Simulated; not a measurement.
# H on Ta(110), ontop start, 2x2 cell: photoemission fingerprints, part 3 of 4

Aim: how the adsorbate changes the work function, the valence spectrum and the core levels in H on Ta(110), ontop start, 2x2 cell. Spin–orbit coupling is left out of the bands throughout.

DFT, PBE, plane-wave PAW, default files, scalar-relativistic.

So far, work function, upper face (eV): step 2 (the clean face) 4.79; step 3 (relaxation) 4.44.

### Step 4. Layer-resolved bands, DOS and potential (continued)

A(k,E), total over k along the path and E. Zero: Fermi level.

Ten even steps from '_' (0.02 eV⁻¹) to '@' (5.78 eV⁻¹), each cell a mean:
```
____..--______--++**--====____::::______::++::--::____::::..
..____::--....::**++....::::____--::......==------..__::..::
....__..--==++++++**..::..::..__..--++++++--::....----::::::
::::..__::**####%%--==::....::____--####++....::----==::::..
----::::++++==##@@++--::------::--++====%%@@++====::..------
::--##@@%%******++==::....--==%%@@##****++##**------======--
::--****==--::====------::::--##**==::--++++**++--==++++==::
##%%##++++++++--..::::--==##%%**++++++++--::++**++++==******
--::..........____::..__..==::......::......--==++****======
..........________::::::..........________..::----****--....
........________..----::..__......________..::--**%%**--::__
::::::::________..::****==--::::..________....--++....++----
--::......______::..::==++--::..::..______::..--______::==--
++--..__....__....::..--==++--..__::____::......________--++
..--::::__::::..::....____..--::..__::::........__________..
____::....__....__..__________::....____....________________
................__..__________....::....::....________..____
____....__..::__::__..............__..::__..______________..
______....____________________....________..________________
________....__..__________________::____::__________________
______......::....______________..__::::__..________________
________..____..__________________..____..__________________
```
Columns: k along the path (Å⁻¹) from 0 to 5.89 (not evenly spaced); rows upwards: E (eV) from -7.7 to 2.03.

A(k,E), top over k along the path and E. Zero: Fermi level.

Ten even steps from '0' (0.01 eV⁻¹) to '9' (1.41 eV⁻¹), each cell a mean:
```
015301154756511621115712200232
000421137631420252111456420232
000243337813111024335642122321
210023459353112012443111223221
331234468544432223446633564533
235665455531233676444764546543
346554464333234666447665345543
456679952223356677996355544444
221233321211122222332223344333
123332122222211222222223345311
221111111222211221111123565321
122110011133232111001113421443
532111110112342100111012100133
431000000101232000000010001023
122100001000001100000001110000
221010000101111110000002321111
343111010122232101001123223433
113200001266645300000121001234
001100000310000420000011110000
000000001300000111001131000000
001421115000000142110500000000
000151042000000015005000000000
```
Columns: k along the path (Å⁻¹) from 0 to 5.89 (not evenly spaced); rows upwards: E (eV) from -7.7 to 2.03.

A(k,E), middle over k along the path and E. Zero: Fermi level.

Ten even steps from '0' (0.00 eV⁻¹) to '9' (2.02 eV⁻¹), each cell a mean:
```
000100024322300110001201100110
000121113311100022111111210111
000035653401010013566210011110
210027986121011003896102101011
332254458311243136447853100134
247864332421135886333563211343
235521123244223642112444344532
677543321123468653332234544656
421111100210142111110123467445
111100000211100110000133368210
111100001331101110000123798210
111100001266311110000113611622
111110001125611010000113000241
641011010224563101001011000047
133201212120014210221121000001
002110011100000211001100000000
001112120100000112112010000000
000101212000000010220100000000
000110000000000010000100000000
000011010000000001001000000000
000001100000000000110000000000
000000000000000000000000000000
```
Columns: k along the path (Å⁻¹) from 0 to 5.89 (not evenly spaced); rows upwards: E (eV) from -7.7 to 2.03.

A(k,E), bottom over k along the path and E. Zero: Fermi level.

Values in eV⁻¹, 12 rows by 16 columns, each cell a mean:
```
0.25 0.43 0.44 0.22 1.57 0.92 0.92 0.18 0.57 0.33 0.27 1.12 1.02 0.42 0.47 0.46
0.71 0.16 0.89 1.58 1.56 0.99 0.36 0.64 0.15 1.11 1.48 0.56 0.32 1.19 0.99 0.77
0.81 1.06 1.78 1.80 2.04 1.01 0.64 0.93 1.17 1.79 1.93 2.18 1.15 0.75 1.02 0.80
0.74 2.10 1.59 1.17 1.18 0.73 0.61 0.86 2.22 1.47 1.21 1.47 1.21 1.00 1.46 0.75
1.51 0.82 0.52 0.48 0.23 0.60 0.53 1.47 0.67 0.52 0.42 0.38 1.75 1.66 1.26 1.46
0.24 0.28 0.07 0.05 0.15 0.85 0.55 0.25 0.24 0.06 0.05 0.23 0.77 1.51 1.16 0.34
0.96 0.69 0.25 0.04 0.44 1.02 1.62 0.87 0.64 0.16 0.05 0.49 0.68 0.31 0.56 1.03
0.85 0.54 0.52 0.40 0.52 0.51 0.65 0.89 0.43 0.55 0.44 0.43 0.33 0.04 0.07 0.70
0.09 0.37 0.41 0.46 0.41 0.18 0.05 0.11 0.42 0.40 0.48 0.44 0.09 0.02 0.02 0.05
0.02 0.23 0.31 0.47 0.30 0.03 0.02 0.02 0.29 0.34 0.42 0.32 0.02 0.01 0.01 0.02
0.01 0.02 0.46 0.26 0.27 0.01 0.01 0.01 0.10 0.43 0.31 0.18 0.01 0.01 0.01 0.01
0.01 0.01 0.13 0.44 0.04 0.01 0.01 0.01 0.02 0.21 0.39 0.03 0.01 0.01 0.01 0.01
```
Columns: k along the path (Å⁻¹) from 0 to 5.89 (not evenly spaced); rows upwards: E (eV) from -7.7 to 2.03.

Peaks of A(k,E) at the labelled points: for each region the eleven nearest the zero at most, each over 6 % of that point's highest, less those above the energy where the solved bands run out; weight and spread sum the levels within three half widths or 0.3 eV, so near peaks share levels. Peaks of the spectral function, the first 40 of 177 rows:

| point | weight on | E (eV) | A (1/eV) | weight near the peak | rms spread of levels (eV) |
| --- | --- | --- | --- | --- | --- |
| (½,0) | total | -3.22 | 2.945 | 1.053 | 0.088 |
| (½,0) | total | -2.52 | 1.459 | 0.509 | 0.108 |
| (½,0) | total | -2.3 | 0.891 | 0.509 | 0.108 |
| (½,0) | total | -1.46 | 7.806 | 3.147 | 0.1 |
| (½,0) | total | -0.7 | 2.182 | 0.703 | 0.083 |
| (½,0) | total | -0.12 | 3.413 | 1.056 | 0.072 |
| (½,0) | total | 0.42 | 2.705 | 0.994 | 0.087 |
| (½,0) | total | 1.24 | 3.259 | 0.996 | 0.014 |
| (½,0) | total | 2.02 | 0.473 | 0.124 | 0.13 |
| (½,0) | top | -2.52 | 0.704 | 0.264 | 0.104 |
| (½,0) | top | -2.3 | 0.361 | 0.264 | 0.104 |
| (½,0) | top | -1.46 | 0.849 | 0.482 | 0.152 |
| (½,0) | top | -1.24 | 0.753 | 0.477 | 0.16 |
| (½,0) | top | -0.7 | 0.736 | 0.248 | 0.081 |
| (½,0) | top | -0.12 | 0.785 | 0.253 | 0.094 |
| (½,0) | top | 0.42 | 0.714 | 0.265 | 0.097 |
| (½,0) | top | 1.24 | 0.268 | 0.074 | 0.033 |
| (½,0) | top | 2.02 | 0.259 | 0.085 | 0.129 |
| (½,0) | middle | -3.18 | 0.598 | 0.196 | 0.06 |
| (½,0) | middle | -2.52 | 0.451 | 0.166 | 0.112 |
| (½,0) | middle | -2.3 | 0.307 | 0.166 | 0.112 |
| (½,0) | middle | -1.46 | 2.678 | 1.085 | 0.104 |
| (½,0) | middle | -0.7 | 0.675 | 0.21 | 0.082 |
| (½,0) | middle | -0.12 | 1.574 | 0.49 | 0.057 |
| (½,0) | middle | 0.42 | 0.827 | 0.301 | 0.087 |
| (½,0) | middle | 1.24 | 0.523 | 0.154 | 0.014 |
| (½,0) | bottom | -4.08 | 1.609 | 0.627 | 0.077 |
| (½,0) | bottom | -3.58 | 1.408 | 0.448 | 0.112 |
| (½,0) | bottom | -3.22 | 1.915 | 0.702 | 0.078 |
| (½,0) | bottom | -2.52 | 0.303 | 0.079 | 0.11 |
| (½,0) | bottom | -1.44 | 4.346 | 1.578 | 0.068 |
| (½,0) | bottom | -0.7 | 0.77 | 0.245 | 0.085 |
| (½,0) | bottom | -0.12 | 1.052 | 0.312 | 0.072 |
| (½,0) | bottom | 0.42 | 1.162 | 0.427 | 0.081 |
| (½,0) | bottom | 1.24 | 2.467 | 0.768 | 0.01 |
| Γ | total | -2.52 | 0.598 | 0.271 | 0.12 |
| Γ | total | -2.28 | 0.646 | 0.271 | 0.12 |
| Γ | total | -1.48 | 3.724 | 1.544 | 0.125 |
| Γ | total | -1.08 | 4.001 | 1.443 | 0.074 |
| Γ | total | -0.34 | 6.4 | 2.071 | 0.049 |

The DOS has structure finer than the step of the table below, so its rows give means over 0.5 eV, whole bins alone (the curve runs from -9.97 to 1.82 eV). Peaks (eV: height): total -5.17: 7.28, -2.88: 16.6, -1.27: 29.5, -0.38: 27.4; Ta 5d -2.88: 13.7, -1.38: 27.9; Ta 6s -6.97: 1.44, -4.17: 3.87, -3.27: 2.90, -0.38: 2.45; Ta 6p* -2.77: 0.369, -0.17: 1.50; H 1s -6.88: 0.727, -5.67: 1.73, -5.17: 2.46.

* holds the states left over by the projection beside any projected weight of its own. DOS against E, zero at the Fermi level; means over each step; values in states/eV/cell:

```csv
E (eV),total,Ta 5d,Ta 6s,Ta 6p*,H 1s
-9.0,0,0,0,0,0
-8.5,0.0193,0.00124,0.0132,2.7e-4,0.00462
-8.0,0.711,0.0475,0.470,0.0124,0.181
-7.5,1.18,0.0952,0.694,0.0306,0.356
-7.0,2.16,0.209,1.24,0.0648,0.648
-6.5,1.71,0.166,1.13,0.0512,0.362
-6.0,3.33,0.722,1.54,0.0990,0.964
-5.5,4.85,1.39,2.03,0.136,1.31
-5.0,5.43,1.72,2.14,0.158,1.41
-4.5,4.44,1.68,2.44,0.126,0.187
-4.0,8.81,5.20,3.27,0.187,0.151
-3.5,10.5,7.38,2.76,0.217,0.112
-3.0,15.2,12.3,2.53,0.320,0.135
-2.5,12.1,10.3,1.31,0.290,0.225
-2.0,9.51,8.50,0.530,0.246,0.236
-1.5,22.8,21.6,0.478,0.542,0.190
-1.0,26.0,24.0,1.01,0.838,0.186
-0.5,25.3,21.9,1.99,1.21,0.193
0.0,20.6,17.4,1.81,1.31,0.143
0.5,12.3,10.1,0.939,1.18,0.0970
1.0,10.8,8.94,0.668,1.06,0.0909
1.5,11.0,9.52,0.650,0.754,0.0854
```

Sums over each group's atoms; a table of it gives point samples, which can step over narrow peaks. Table of DOS of the group by E, zero at the Fermi level; 7 of 9 lines; values in states/eV:

```csv
E (eV),other layers: Ta 5d,layer 1: Ta 5d,layer 3: Ta 5d,layer 2: Ta 5d,other layers: Ta 6s,adsorbate: H 1s,layer 3: Ta 6s
-9.93,0,0,0,0,0,0,0
-9.32,0,0,0,0,0,0,0
-8.72,0,0,0,0,0,0,0
-8.12,3.6e-5,0.0301,6.8e-5,0.00101,0.00480,0.117,0.0238
-7.53,3.5e-4,0.0699,9.2e-4,0.00673,0.00574,0.298,0.0321
-7.12,0.00188,0.148,0.00340,0.0199,0.0858,0.574,0.171
-6.53,0.00692,0.112,0.00429,0.0182,0.224,0.318,0.434
-5.92,0.0176,0.719,0.0191,0.0792,0.179,1.18,0.394
-5.33,0.0913,1.12,0.0672,0.167,0.584,1.37,0.479
-4.72,0.162,0.339,0.216,0.205,0.660,0.244,0.593
-4.12,0.828,1.02,1.73,1.43,1.08,0.179,1.12
-3.52,1.21,1.37,2.07,1.71,0.740,0.103,0.752
-2.92,3.01,2.25,3.88,3.81,0.882,0.132,0.503
-2.33,2.25,2.64,2.31,2.88,0.322,0.301,0.126
-1.73,2.49,2.59,2.46,3.06,0.153,0.178,0.0458
-1.12,6.82,6.77,6.53,6.18,0.207,0.200,0.169
-0.72,6.54,5.29,4.52,4.39,0.574,0.198,0.263
-0.12,6.21,5.00,4.41,4.21,0.922,0.139,0.409
0.07,4.81,3.88,3.53,3.31,0.664,0.142,0.245
0.47,3.39,2.06,2.07,1.95,0.464,0.0881,0.0698
1.07,2.17,3.16,1.72,2.15,0.225,0.103,0.116
1.68,3.28,3.31,1.54,1.51,0.221,0.0881,0.124
```

This run's widths, added to any smearing of the DOS itself: Gaussian 0.35 eV, Lorentzian 0.1 eV plus 0.05 an eV of depth. Intensity against binding energy, zero at the Fermi level; values in % of the maximum within 13 eV:

```csv
binding energy (eV),21.2 eV,100 eV,1486.7 eV,2984.3 eV,9251.7 eV
-1.0,1.55,1.56,1.52,1.54,1.64
-0.5,3.58,3.62,3.57,3.61,3.84
0.0,42.4,43.3,43.0,43.5,46.5
0.5,85.5,86.8,86.3,87.3,92.1
1.0,96.5,97.9,95.7,95.6,96.5
1.5,81.8,79.2,82.4,82.5,82.2
2.0,44.4,44.2,42.3,42.0,42.9
2.5,44.6,43.8,44.2,44.5,47.9
3.0,42.9,40.4,45.8,47.0,53.9
3.5,30.2,29.1,32.2,33.4,41.4
4.0,21.6,20.8,22.7,23.9,33.0
4.5,14.6,14.9,12.3,13.1,20.6
5.0,24.4,25.9,11.7,11.7,17.6
5.5,24.5,26.3,10.4,10.3,15.6
6.0,16.5,17.7,6.69,6.80,11.3
6.5,8.54,9.02,3.46,3.76,7.59
7.0,8.19,8.69,2.96,3.25,6.88
7.5,5.40,5.88,2.04,2.25,4.80
8.0,3.01,3.35,1.27,1.41,3.01
8.5,1.22,1.33,0.586,0.633,1.20
9.0,0.653,0.696,0.353,0.373,0.621
9.5,0.452,0.476,0.264,0.275,0.428
```

Maxima picked by a test of local sharpness, so broad peaks and shoulders can be missing; peaks within 0.45 eV of a curve's cut are left out. Valence peaks, by row:

| photon energy (eV) | binding energy (eV) | height (% of the maximum within 13 eV) | main shell | its share (%) |
| --- | --- | --- | --- | --- |
| 21.2 | 5.2 | 27.56 | H 1s | 53.14 |
| 21.2 | 2.75 | 44.94 | Ta 5d | 95.14 |
| 21.2 | 2.25 | 45.41 | Ta 5d | 92.99 |
| 21.2 | 1.15 | 100 | Ta 5d | 97.47 |
| 100 | 5.2 | 29.36 | Ta 5d | 54.94 |
| 100 | 2.25 | 45.43 | Ta 5d | 92.77 |
| 100 | 1.15 | 100 | Ta 5d | 97.52 |
| 1487 | 5.15 | 12.09 | Ta 5d | 84.45 |
| 1487 | 2.85 | 47.23 | Ta 5d | 95.73 |
| 1487 | 1.2 | 100 | Ta 5d | 98.97 |
| 2984 | 5.1 | 12.02 | Ta 5d | 77.26 |
| 2984 | 2.85 | 48.36 | Ta 5d | 93.92 |
| 2984 | 1.2 | 100 | Ta 5d | 98.52 |
| 9252 | 5.1 | 17.71 | Ta 6s | 53.01 |
| 9252 | 2.9 | 54.58 | Ta 5d | 80.68 |
| 9252 | 1.2 | 100 | Ta 5d | 95.25 |
| 9252 | 0.45 | 92.47 | Ta 5d | 88.88 |

The planar mean, electrostatic potential oscillates, so the rows of the table below give means over windows of 1 Å about each position, cut where the curve ends. Its maxima inside the range that stand out by 2 % of the span (Å: eV): 8.7: -1.37, 10.9: -1.43, 13.3: -1.57. Its minima: 7.5: -19.6, 9.9: -19.3, 12.1: -19.4, 14.5: -19.6.

From the Fermi level. Table of planar mean, electrostatic potential by z; means over each step:

z (Å), planar mean, electrostatic potential (eV) and a bar from the least value:
```
        0        4.7 ##############################
        1        4.8 ##############################
        2        4.8 ##############################
        3        4.8 ##############################
        4        4.8 ##############################
        5        4.5 ##############################
        6        2.2 ##########################
        7      -11.7 ######
        8      -11.4 ######
        9       -5.9 ##############
       10      -15.9 
       11       -3.7 ##################
       12      -15.7 
       13       -6.2 ##############
       14      -11.9 ######
       15      -12.1 ######
       16        1.2 #########################
       17        4.2 #############################
       18        4.4 #############################
       19        4.4 #############################
       20        4.4 #############################
       21        4.4 #############################
       22        4.4 #############################
       23        4.6 ##############################
```

Shapes are the site's partial DOS without matrix elements, which overweights lines from ligand s bands. The intensity, Ta L-beta5 by emission energy less the core level's binding energy, zero at the Fermi level; read off at these points:

| emission energy less the core level's binding energy (eV) | intensity, Ta L-beta5 (% of the unpolarised maximum) |
| --- | --- |
| -9.97 | 11.0 |
| -9.68 | 11.9 |
| -9.38 | 12.8 |
| -9.07 | 13.9 |
| -8.78 | 15.0 |
| -8.47 | 16.4 |
| -8.18 | 17.8 |
| -7.78 | 20.1 |
| -7.47 | 22.0 |
| -7.17 | 24.2 |
| -6.88 | 26.7 |
| -6.58 | 29.4 |
| -6.28 | 32.4 |
| -5.97 | 35.8 |
| -5.67 | 39.5 |
| -5.38 | 43.6 |
| -5.08 | 48.0 |
| -4.78 | 52.8 |
| -4.47 | 57.9 |
| -4.08 | 65.0 |
| -3.77 | 70.5 |
| -3.48 | 76.0 |
| -3.17 | 81.3 |
| -2.88 | 86.3 |
| -2.58 | 90.8 |
| -2.27 | 94.6 |
| -1.98 | 97.6 |
| -1.68 | 99.5 |
| -1.38 | 100.0 |
| -1.07 | 99.0 |
| -0.78 | 96.4 |
| -0.38 | 90.6 |
| -0.07 | 84.9 |
| 0.03 | 82.7 |
| 0.23 | 78.3 |
| 0.53 | 71.3 |
| 0.82 | 64.4 |
| 1.12 | 57.7 |
| 1.43 | 51.5 |

Sums over each group's atoms; left-over states aren't shared out by site. Site centres, by row:

```
       group  element  shell  occupied states  centre of occupied part (eV)  centre up to the window's top (eV)
   adsorbate        H     1s             3.46                        -5.055                              -4.756
     layer 1       Ta     6s            3.088                        -4.263                              -3.643
     layer 1       Ta     5d            15.93                        -1.986                              -1.221
     layer 2       Ta     6s            3.202                        -4.148                              -3.784
     layer 2       Ta     5d            15.85                        -1.823                              -1.318
     layer 3       Ta     6s            3.284                        -4.067                              -3.742
     layer 3       Ta     5d             15.9                        -1.817                              -1.314
other layers       Ta     6s            3.755                        -3.332                               -2.72
other layers       Ta     5d            15.84                        -1.472                             -0.8145
```

Window up to 1.8 eV. Shell moments, by row:

| element | shell | occupied states an atom | centre of occupied part (eV) | rms width of occupied part (eV) | centre up to the window's top (eV) | rms width up to the window's top (eV) |
| --- | --- | --- | --- | --- | --- | --- |
| H | 1s | 1.153 | -5.055 | 1.857 | -4.756 | 2.23 |
| Ta | 6s | 0.8331 | -3.925 | 2.023 | -3.425 | 2.409 |
| Ta | 6p* | 0.1641 | -1.864 | 1.821 | -0.7224 | 1.959 |
| Ta | 5d | 3.97 | -1.775 | 1.34 | -1.158 | 1.645 |

Recipe: projected DOS times atomic cross section and asymmetry factor (linear light, 0° from the polarisation), occupied states only, Fermi edge at 20 K, a Lorentzian width of 0.1 eV growing by 0.05 eV per eV of binding energy, and a resolution of 0.35 eV. Each atom is damped by exp[−depth/(λ cos θ)], θ = 75° from the normal, λ from the universal curve. The files freeze Ta 4f, so the spectra stop above those lines. Curves are cut 10 eV under the photon energy, above any shell that the free atom's threshold puts out of reach, or at the lower edge of the window: 10 eV at 21.2 eV, 10 eV at 100 eV, 10 eV at 1486.7 eV, 10 eV at 2984.3 eV and 10 eV at 9251.7 eV. A star in tables and legends marks shells that hold the states left over by the projection (1.8 % of the filled ones), a stand-in for orbitals that the files don't project on. Matrix elements of the solid and inelastic losses aren't modelled, nor non-dipole terms, which matter above 3 keV.

How the area divides among the shells (%):

```
shell  21.2 eV  100 eV  1486.7 eV  2984.3 eV  9251.7 eV
 H 1s     13.0    10.9        0.0        0.0        0.0
Ta 6s      0.0     2.2        4.4        6.4       19.6
Ta 5d     86.6    86.8       95.2       93.2       79.4
```

Regions along c: top from 13.3 to 19.5 Å, middle from 10.3 to 13.3 Å, bottom from 3.5 to 10.3 Å.

The largest force component on a free atom is 0.038 eV/Å, a little over the usual target of 0.03 eV/Å. At the Fermi level the DOS is 20.12 states/eV a cell, and on the broadened curves Ta 5d holds 84 % of the total there.

Measured cost of this study's runs, whether or not they are used above (PBE, cutoff 420 eV), all on 4 threads of Arm Neoverse V1, shared host:

| run | formula | atoms | k-mesh | runs | wall time |
| --- | --- | --- | --- | --- | --- |
| relaxation of atoms and DOS | Ta | 4 | 16×16×1 | 1 | 34 s |
| relaxation of atoms | Ta16H3 | 19 | 6×6×1 | 1 | 17 min |
| SCF, states at listed k-points and DOS | Ta16H3 | 19 | 8×8×1 | 1 | 5.8 min |
| SCF | Ta15H3W | 19 | 8×8×1 | 3 | 2.5 to 2.6 min each |

[end of part 3 of 4]

[Logs are printed without paths, hosts, clocks, repeated set-up lines and the standing remarks that a program may print on its own settings, such as how far it seeks lower states.]

[Hosts, paths, dates, database ids (printed as entryN), source tags and the programs' standing remarks are cut or masked in the printed files.]

[Maps of the electrostatic potential energy from the program leave out the sawtooth potential of an applied field or a dipole correction, so their vacuum need not be flat; work functions include it.]
